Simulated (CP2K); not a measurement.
**Inner-shell spectrum of acetate**

Aim: the absorption lines of gas-phase acetate (C K and O K edges), atom by atom, and how they depend on functional, basis and the core-level correction.

Calculated with CP2K 2026.2; linear-response TDDFT with core-valence separation, all-electron GAPW.

## (1) Set-up

Bond lengths: C1–C2 1.519 Å, C2–O3 1.262 Å, C2–O4 1.263 Å, C1–H5 1.094 Å, C1–H6 1.094 Å, C1–H7 1.094 Å. Angles: C1–C2–O3 115.3°, C1–C2–O4 114.8°, O3–C2–O4 129.9°, C2–C1–H5 109.8°, C2–C1–H6 111.4°, C2–C1–H7 109.8°, H5–C1–H6 108.4°, H5–C1–H7 109.0°, H6–C1–H7 108.4°.

## (2) Geometry

The start structure is a rough guess, built from the bonding pattern.

The input, run.inp:

```
&GLOBAL
  PROJECT mol
  RUN_TYPE GEO_OPT
  PRINT_LEVEL LOW
  PREFERRED_DIAG_LIBRARY SCALAPACK
&END GLOBAL
&MOTION
  &GEO_OPT
    OPTIMIZER BFGS
    MAX_ITER 60
    MAX_FORCE 6.0E-4
    MAX_DR 6.0E-3
    RMS_DR 3.0E-3
  &END GEO_OPT
&END MOTION
&FORCE_EVAL
  &DFT
    BASIS_SET_FILE_NAME BASIS_MOLOPT_UZH
    POTENTIAL_FILE_NAME POTENTIAL_UZH
    CHARGE -1
    &MGRID
      CUTOFF 320
      REL_CUTOFF 40
    &END MGRID
    &POISSON
      PERIODIC NONE
      PSOLVER WAVELET
    &END POISSON
    &SCF
      EPS_SCF 1.0E-6
      MAX_SCF 60
    &END SCF
    &XC
      &XC_FUNCTIONAL PBE
      &END XC_FUNCTIONAL
    &END XC
  &END DFT
  &SUBSYS
    &CELL
      ABC 10 10 10
      PERIODIC NONE
    &END CELL
    &TOPOLOGY
      &CENTER_COORDINATES
      &END CENTER_COORDINATES
    &END TOPOLOGY
    &COORD
      C    -0.623400   -0.147900   -0.004200
      C     0.855800    0.196300    0.005000
      O     1.638700   -0.786200   -0.117600
      O     1.112600    1.426100    0.134500
      H    -1.083900    0.171200    0.935600
      H    -0.781700   -1.224500   -0.118900
      H    -1.118100    0.364900   -0.834500
    &END COORD
    &KIND C
      BASIS_SET TZV2P-MOLOPT-PBE-GTH-q4
      POTENTIAL GTH-PBE-q4
    &END KIND
    &KIND O
      BASIS_SET TZV2P-MOLOPT-PBE-GTH-q6
      POTENTIAL GTH-PBE-q6
    &END KIND
    &KIND H
      BASIS_SET TZV2P-MOLOPT-PBE-GTH-q1
      POTENTIAL GTH-PBE-q1
    &END KIND
  &END SUBSYS
&END FORCE_EVAL
```

Run with:

```bash
$ OMP_NUM_THREADS=2 cp2k.psmp -i run.inp -o run.out
```

Numbers of over 12 decimals in the logs are rounded to 6 here.

Log:

```text
 [... set-up and first SCF ...]
    16 DIIS/Diag.  0.16E-06    0.5     0.00000010       -45.2585767213 -1.14E-12
  *** SCF run converged in    16 steps ***
  Electronic density on regular grids:        -23.9999999639        0.0000000361
  Core density on regular grids:               22.9999999989       -0.0000000011
  Total charge density on r-space grids:       -0.9999999650
  Total charge density g-space grids:          -0.9999999650
  Overlap energy of the core charge distribution:               1.09642e-06
[...]
Total charge density on r-space grids:       -0.9999997525
  Total charge density g-space grids:          -0.9999997525
  Overlap energy of the core charge distribution:               8.88757e-07
  Self energy of the core charge distribution:               -113.965678
  Core Hamiltonian energy:                                     33.595225
  Hartree energy:                                              46.869970
  Exchange-correlation energy:                                -11.760311
  Total energy:                                               -45.260792
 ENERGY| Total FORCE_EVAL ( QS ) energy [hartree]            -45.260792
```

Run time: 88 s. Hardware: 2 threads of Arm Neoverse V1, shared host; peak memory 0.63 GiB; 2.4 min of CPU time.

The optimisation converged. Bond lengths (Å): C1–C2 1.566, C2–O3 1.273, C2–O4 1.273, C–H 1.099 to 1.102.

## (3) C K edge, PBEh(45%), aug-cc-pVDZ

One atom of each bonding pattern is excited: C1 (bonded to C and 3 H) and C2 (bonded to C and 2 O).

The input, run.inp:

```
&GLOBAL
  PROJECT mol
  RUN_TYPE ENERGY
  PRINT_LEVEL LOW
  PREFERRED_DIAG_LIBRARY SCALAPACK
&END GLOBAL
&FORCE_EVAL
  &DFT
    BASIS_SET_FILE_NAME EMSL_BASIS_SETS
    POTENTIAL_FILE_NAME POTENTIAL
    AUTO_BASIS RI_XAS MEDIUM
    CHARGE -1
    &MGRID
      CUTOFF 300
      REL_CUTOFF 50
      NGRIDS 5
    &END MGRID
    &QS
      METHOD GAPW
    &END QS
    &POISSON
      PERIODIC NONE
      PSOLVER WAVELET
    &END POISSON
    &SCF
      SCF_GUESS ATOMIC
      EPS_SCF 1.0E-07
      MAX_SCF 60
    &END SCF
    &XC
      &XC_FUNCTIONAL
        &HYB_GGA_XC_PBEH
          _BETA 0.45
        &END HYB_GGA_XC_PBEH
      &END XC_FUNCTIONAL
      &HF
        FRACTION 0.45
        &MEMORY
          MAX_MEMORY 3600
        &END MEMORY
      &END HF
    &END XC
    &XAS_TDP
      &DONOR_STATES
        DEFINE_EXCITED BY_INDEX
        ATOM_LIST 1 2
        STATE_TYPES 1s 1s
        N_SEARCH 4
        LOCALIZE
      &END DONOR_STATES
      TAMM_DANCOFF T
      N_EXCITED 30
      GRID C 150 200
      &KERNEL
        RI_REGION 3
        &XC_FUNCTIONAL
          &HYB_GGA_XC_PBEH
            _BETA 0.45
          &END HYB_GGA_XC_PBEH
        &END XC_FUNCTIONAL
        &EXACT_EXCHANGE
          FRACTION 0.45
        &END EXACT_EXCHANGE
      &END KERNEL
    &END XAS_TDP
    &LOCALIZE
    &END LOCALIZE
  &END DFT
  &SUBSYS
    &CELL
      ABC 11 11 11
      PERIODIC NONE
    &END CELL
    &TOPOLOGY
      &CENTER_COORDINATES
      &END CENTER_COORDINATES
    &END TOPOLOGY
    &COORD
      C    -0.644280   -0.160930   -0.006072
      C     0.881502    0.191189    0.004667
      O     1.690032   -0.783463   -0.128285
      O     1.139542    1.429262    0.148535
      H    -1.109425    0.185593    0.930563
      H    -0.815974   -1.240732   -0.121936
      H    -1.141398    0.379081   -0.827471
    &END COORD
    &KIND C
      BASIS_SET aug-cc-pVDZ
      POTENTIAL ALL
    &END KIND
    &KIND O
      BASIS_SET aug-cc-pVDZ
      POTENTIAL ALL
    &END KIND
    &KIND H
      BASIS_SET aug-cc-pVDZ
      POTENTIAL ALL
    &END KIND
  &END SUBSYS
&END FORCE_EVAL
```

Log:

```text
[banner, memory and clock lines left out]
 [... set-up lines ...]
 [... banner ...]
 TOTAL NUMBERS AND MAXIMUM NUMBERS
  Total number of            - Atomic kinds:                                   3
                             - Atoms:                                          7
                             - Shell sets:                                    47
                             - Shells:                                        51
                             - Primitive Cartesian functions:                 89
                             - Cartesian basis functions:                    127
                             - Spherical basis functions:                    119
  Maximum angular momentum of the orbital basis functions:                     2
 SCF PARAMETERS         Density guess:                                    ATOMIC
                        max_scf:                                              60
                        max_scf_history:                                       0
                        max_diis:                                              4
                        eps_scf:                                        1.00E-07
                        eps_scf_history:                                0.00E+00
                        eps_diis:                                       1.00E-01
                        eps_eigval:                                     1.00E-05
                        level_shift [a.u.]:                             0.000000
                        Mixing method:                           DIRECT_P_MIXING
                        No outer SCF
 Extrapolation method: initial_guess
 Number of electrons:                                                         32
 Number of occupied orbitals:                                                 16
 Number of molecular orbitals:                                                16
 Number of orbital functions:                                                119
 Number of independent orbital functions:                                    119
 SCF WAVEFUNCTION OPTIMIZATION
  Step     Update method      Time    Convergence         Total energy    Change
     1 P_Mix/Diag. 0.40E+00    5.1     0.39444751      -233.1438179024 -2.33E+02
     2 P_Mix/Diag. 0.40E+00    1.3     0.25102087      -231.0862046900  2.06E+00
     3 P_Mix/Diag. 0.40E+00    1.2     0.15487762      -229.9276725806  1.16E+00
     4 P_Mix/Diag. 0.40E+00    1.2     0.09392144      -229.2623085172  6.65E-01
     5 DIIS/Diag.  0.55E-02    1.2     0.05778641      -228.8741824033  3.88E-01
     6 DIIS/Diag.  0.25E-02    1.2     0.00024352      -228.3084358927  5.66E-01
     7 DIIS/Diag.  0.27E-02    1.2     0.00306312      -228.3084340476  1.85E-06
     8 DIIS/Diag.  0.85E-03    1.2     0.00043358      -228.3084474642 -1.34E-05
     9 DIIS/Diag.  0.19E-03    1.2     0.00017243      -228.3084479609 -4.97E-07
    10 DIIS/Diag.  0.43E-04    1.3     0.00003222      -228.3084480134 -5.25E-08
    11 DIIS/Diag.  0.40E-04    1.2     0.00001364      -228.3084480141 -7.03E-10
    12 DIIS/Diag.  0.13E-04    1.2     0.00000474      -228.3084480149 -8.17E-10
    13 DIIS/Diag.  0.26E-05    1.2     0.00000246      -228.3084480150 -8.37E-11
    14 DIIS/Diag.  0.11E-05    1.2     0.00000063      -228.3084480150 -5.74E-12
    15 DIIS/Diag.  0.89E-06    1.2     0.00000036      -228.3084480150 -4.55E-13
    16 DIIS/Diag.  0.30E-06    1.2     0.00000014      -228.3084480150 -6.54E-13
    17 DIIS/Diag.  0.23E-06    1.2     0.00000007      -228.3084480150  3.69E-13
  *** SCF run converged in    17 steps ***
  Electronic density on regular grids:        -24.5743867068        7.4256132932
  Core density on regular grids:               31.0000000000       -0.0000000000
  Hard and soft densities (Lebedev):         -134.4478583764     -127.0222447218
  Total Rho_soft + Rho1_hard - Rho1_soft      -32.0000003614
  Total charge density (r-space):              -1.0000003614
  Total Rho_soft + Rho0_soft (g-space):        -1.0000004214
  Overlap energy of the core charge distribution:               2.75363e-06
  Self energy of the core charge distribution:               -208.277156
  Core Hamiltonian energy:                                    -26.194463
  Hartree energy:                                              67.811093
  Exchange-correlation energy:                                 -7.152634
  Hartree-Fock Exchange energy:                               -12.615944
  GAPW| Exc from hard and soft atomic rho1:                    -9.315120
  GAPW| local Eh = 1 center integrals:                        -32.564227
  Total energy:                                              -228.308448
  !===========================================================================!
  !                              XAS TDP                                      !
  !    Starting TDDFPT driven X-rays absorption spectroscopy calculations     !
  !===========================================================================!
  # Create and initialize the XAS_TDP environment
 LOCALIZE| The spread relative to a set of orbitals is computed
 LOCALIZE| Orbitals to be localized: Those with index between          1 and        4
 LOCALIZE| Spread defined by the Berry phase operator
 LOCALIZE| Optimal unitary transformation generated by Jacobi algorithm
  XAS_TDP| Reference calculation: Restricted Closed-Shell Kohn-Sham
  XAS_TDP| Tamm-Dancoff Approximation (TDA): On
  XAS_TDP| Transition Dipole Representation: VELOCITY
  XAS_TDP| EPS_PGF_XAS: 1.0E-05 (= EPS_PGF_ORB)
  XAS_TDP| EPS_FILTER: 1.0E-10
  XAS_TDP| Radial Grid(s) Info: Kind,  na,  nr
                                   C, 150, 200
  XAS_TDP| RI Region's Radius:  3.00 Ang
  XAS_TDP| XC Kernel Functional(s) used for the kernel:
 [... set-up lines ...]
  XAS_TDP| Exact Exchange Kernel: Yes
  EXACT_EXCHANGE| Scale: 0.450
  EXACT_EXCHANGE| Potential : Coulomb
  EXACT_EXCHANGE| EPS_SCREENING: 1.0E-08
  XAS_TDP| Overlap matrix occupation:  1.00
  # Localizing core orbitals for better identification
    Spread Functional     sum_in -w_i ln(|z_in|^2)    sum_in w_i(1-|z_in|^2)
                          sum_in w_i(1-|z_in|^2)/n
    Initial Spread (Berry) :                 0.3037919128        0.3034102577
                                             0.0758525644
    Localization by iterative Jacobi rotation
    Localization  for spin   1 converged in      1 iterations
    Spread Functional     sum_in -w_i ln(|z_in|^2)    sum_in w_i(1-|z_in|^2)
                          sum_in w_i(1-|z_in|^2)/n
    Total Spread (Berry) :                   0.3036707848        0.3032893924
                                             0.0758223481
  # Diagonalize localized MOs wrt the KS matrix in the subspace of each excited
    atom for better donor state identification.
  # Assign the relevant subset of the    4  lowest energy MOs to excited atoms
                    Associated    Associated        Distance to   MO spread (Ang^2)
  Spin  MO index    atom index     atom kind    MO center (Ang)   -w_i ln(|z_ij|^2)
     1         3             2             C          6.110E-05           2.753E-02
     1         4             1             C          5.796E-05           2.756E-02
  # Integrating the xc kernel on the atomic grids ...
      Excited atom, natoms in RI_REGION:
                 1                    7
                 2                    7
  # Computing the RI 3-center Coulomb integrals ...
  # Computing the RI 3-center Exchange integrals for batch    1(/   1) of 2 atoms of kind: C
  # Start of calculations for donor state of type 1s for atom   1 of kind C
    The following localized MO(s) have been associated with the donor state(s)
    based on the overlap with the components of a minimal STO basis:
                                             Spin   MO index     overlap(sum)
                                                1          4          0.99204
    The next best overlap for spin 1 is 0.00000 for MO with index    1
    Mulliken population analysis retricted to the associated MO(s) yields:
                                                  Spin  MO index     charge
                                                     1         4      0.992
    Calculations done:
    First singlet XAS excitation energy (eV):                282.278487
  # Start of calculations for donor state of type 1s for atom   2 of kind C
    The following localized MO(s) have been associated with the donor state(s)
    based on the overlap with the components of a minimal STO basis:
                                             Spin   MO index     overlap(sum)
                                                1          3          0.99786
    The next best overlap for spin 1 is 0.00000 for MO with index    1
    Mulliken population analysis retricted to the associated MO(s) yields:
                                                  Spin  MO index     charge
                                                     1         3      0.998
    Calculations done:
    First singlet XAS excitation energy (eV):                283.657024
  !===========================================================================!
  !     End of TDDFPT driven X-rays absorption spectroscopy calculations      !
  !===========================================================================!
 ENERGY| Total FORCE_EVAL ( QS ) energy [hartree]           -228.308448
```

The job ended after 33 s (2 threads; peak memory 1.2 GiB).

119 basis functions. The leading line of an atom is its first one with 35 % of the strongest within 2.5 eV of its lowest line over the strength cut. The first lines with a strength over 0.0015, states within 0.01 eV together:

| atom | energy (eV) | states | strength, one atom |
| --- | --- | --- | --- |
| C1 (bonded to C and 3 H) | 282.28 | 1 | 0.0042 |
|  | 283.01 | 1 | 0.0107 |
|  | 283.15 | 1 | 0.0099 |
|  | 284.86 | 1 | 0.0049 |
|  | 285.13 | 1 | 0.0106 |
|  | 285.29 | 1 | 0.0078 |
|  | 285.35 | 1 | 0.0040 |
| C2 (bonded to C and 2 O) | 283.66 | 1 | 0.0733 |
|  | 285.71 | 2 | 0.0017 |
|  | 286.26 | 1 | 0.0039 |
|  | 287.21 | 1 | 0.0035 |
|  | 287.40 | 2 | 0.0021 |
|  | 289.73 | 1 | 0.0158 |
|  | 290.09 | 1 | 0.0150 |

On this uncorrected scale the thresholds (GW2X ionisation energy less its shift, from the run below) lie at C1 280.9 and C2 283.0 eV; lines above them are discretised continuum.

Broadened with Gaussians of full width 0.5 eV, alike atoms added (oscillator strength per eV; rows of zeros left out):

| E (eV) | sum | C1 | C2 |
| --- | --- | --- | --- |
| 282.00 | 0.003 | 0.003 | 0.000 |
| 282.25 | 0.008 | 0.008 | 0.000 |
| 282.50 | 0.006 | 0.006 | 0.000 |
| 282.75 | 0.013 | 0.013 | 0.000 |
| 283.00 | 0.036 | 0.034 | 0.001 |
| 283.25 | 0.050 | 0.027 | 0.022 |
| 283.50 | 0.111 | 0.006 | 0.104 |
| 283.75 | 0.125 | 0.000 | 0.124 |
| 284.00 | 0.038 | 0.000 | 0.038 |
| 284.25 | 0.003 | 0.000 | 0.003 |
| 284.50 | 0.003 | 0.003 | 0.000 |
| 284.75 | 0.013 | 0.013 | 0.001 |
| 285.00 | 0.033 | 0.032 | 0.001 |
| 285.25 | 0.047 | 0.046 | 0.001 |
| 285.50 | 0.038 | 0.036 | 0.002 |
| 285.75 | 0.034 | 0.031 | 0.003 |
| 286.00 | 0.045 | 0.041 | 0.005 |
| 286.25 | 0.041 | 0.034 | 0.007 |
| 286.50 | 0.047 | 0.043 | 0.004 |
| 286.75 | 0.031 | 0.030 | 0.001 |
| 287.00 | 0.018 | 0.013 | 0.005 |
| 287.25 | 0.029 | 0.019 | 0.009 |
| 287.50 | 0.024 | 0.018 | 0.006 |
| 287.75 | 0.023 | 0.021 | 0.002 |
| 288.00 | 0.014 | 0.014 | 0.001 |
| 288.25 | 0.003 | 0.002 | 0.001 |
| 288.50 | 0.001 | 0.001 | 0.000 |
| 288.75 | 0.004 | 0.004 | 0.000 |
| 289.00 | 0.006 | 0.005 | 0.001 |
| 289.25 | 0.007 | 0.003 | 0.004 |
| 289.50 | 0.019 | 0.001 | 0.018 |
| 289.75 | 0.040 | 0.000 | 0.039 |
| 290.00 | 0.043 | 0.002 | 0.042 |
| 290.25 | 0.031 | 0.007 | 0.024 |
| 290.50 | 0.022 | 0.013 | 0.010 |
| 290.75 | 0.030 | 0.015 | 0.016 |
| 291.00 | 0.034 | 0.017 | 0.017 |
| 291.25 | 0.026 | 0.016 | 0.010 |
| 291.50 | 0.027 | 0.025 | 0.003 |
| 291.75 | 0.025 | 0.025 | 0.001 |
| 292.00 | 0.016 | 0.015 | 0.001 |
| 292.25 | 0.021 | 0.020 | 0.001 |
| 292.50 | 0.019 | 0.014 | 0.005 |
| 292.75 | 0.027 | 0.009 | 0.018 |
| 293.00 | 0.034 | 0.004 | 0.030 |
| 293.25 | 0.024 | 0.003 | 0.022 |
| 293.50 | 0.022 | 0.015 | 0.007 |
| 293.75 | 0.034 | 0.030 | 0.003 |
| 294.00 | 0.031 | 0.016 | 0.015 |
| 294.25 | 0.026 | 0.005 | 0.021 |
| 294.50 | 0.014 | 0.007 | 0.007 |

## (4) GW2X correction, C K edge

Changed: GW2X switched on. The orbitals of the earlier run with this functional and basis are copied in, so most of the SCF is skipped.

Edit run.inp of step 3 so:

```diff
@@ -25,3 +25,3 @@
     &SCF
-      SCF_GUESS ATOMIC
+      SCF_GUESS RESTART
       EPS_SCF 1.0E-07
@@ -64,2 +64,4 @@
       &END KERNEL
+      &GW2X
+      &END GW2X
     &END XAS_TDP
```

Log:

```text
 [... SCF ...]
 Total energy:                                              -228.308448
 [...]
  # Start of calculations for donor state of type 1s for atom   1 of kind C
    The following localized MO(s) have been associated with the donor state(s)
    based on the overlap with the components of a minimal STO basis:
                                             Spin   MO index     overlap(sum)
                                                1          4          0.99204
    The next best overlap for spin 1 is 0.00000 for MO with index    1
    Mulliken population analysis retricted to the associated MO(s) yields:
                                                  Spin  MO index     charge
                                                     1         4      0.992
    - GW2X correction for donor MO with spin  1 and MO index    4:
                             iteration                convergence (eV)
                                     1                       11.356992
                                     2                        1.467366
                                     3                        0.011408
                                     4                        0.000001
      Final GW2X shift for this donor MO (eV):   6.257383
    Calculations done:
    First singlet XAS excitation energy (eV):                288.535869
    Ionization potentials for XPS (GW2X):                    287.168200
  # Start of calculations for donor state of type 1s for atom   2 of kind C
    The following localized MO(s) have been associated with the donor state(s)
    based on the overlap with the components of a minimal STO basis:
                                             Spin   MO index     overlap(sum)
                                                1          3          0.99786
    The next best overlap for spin 1 is 0.00000 for MO with index    1
    Mulliken population analysis retricted to the associated MO(s) yields:
                                                  Spin  MO index     charge
                                                     1         3      0.998
    - GW2X correction for donor MO with spin  1 and MO index    3:
                             iteration                convergence (eV)
                                     1                       11.168374
                                     2                        1.298712
                                     3                        0.008292
      Final GW2X shift for this donor MO (eV):   6.611914
    Calculations done:
    First singlet XAS excitation energy (eV):                290.268938
    Ionization potentials for XPS (GW2X):                    289.625738
  !===========================================================================!
  !     End of TDDFPT driven X-rays absorption spectroscopy calculations      !
  !===========================================================================!
 ENERGY| Total FORCE_EVAL ( QS ) energy [hartree]           -227.260181
```

Wall time 14 s (2 threads); peak memory 1.2 GiB; 24 s of CPU time.

The closing ENERGY line (-227.260 Ha) differs from the SCF total energy (-228.308 Ha); it is printed after the GW2X step and isn't used here.

Against PBEh(45%) in aug-cc-pVDZ, the leading lines move by +6.26 eV (C1, to 288.54) and +6.61 eV (C2, to 290.27).

| atom | GW2X shift (eV) | core ionisation energy (eV) | leading line (eV) | term value (eV) |
| --- | --- | --- | --- | --- |
| C1 | 6.26 | 287.17 | 288.54 | -1.37 |
| C2 | 6.61 | 289.63 | 290.27 | -0.64 |

(Continued in part 2 of 2.)

[Banner, clock and machine lines of the logs are left out without a mark of their own.]

[Logs are printed without paths, hosts, clocks, repeated set-up lines and the standing remarks that a program may print on its own settings, such as how far it seeks lower states.]

[Hosts, paths, dates, database ids (printed as entryN), source tags and the programs' standing remarks are cut or masked in the printed files.]
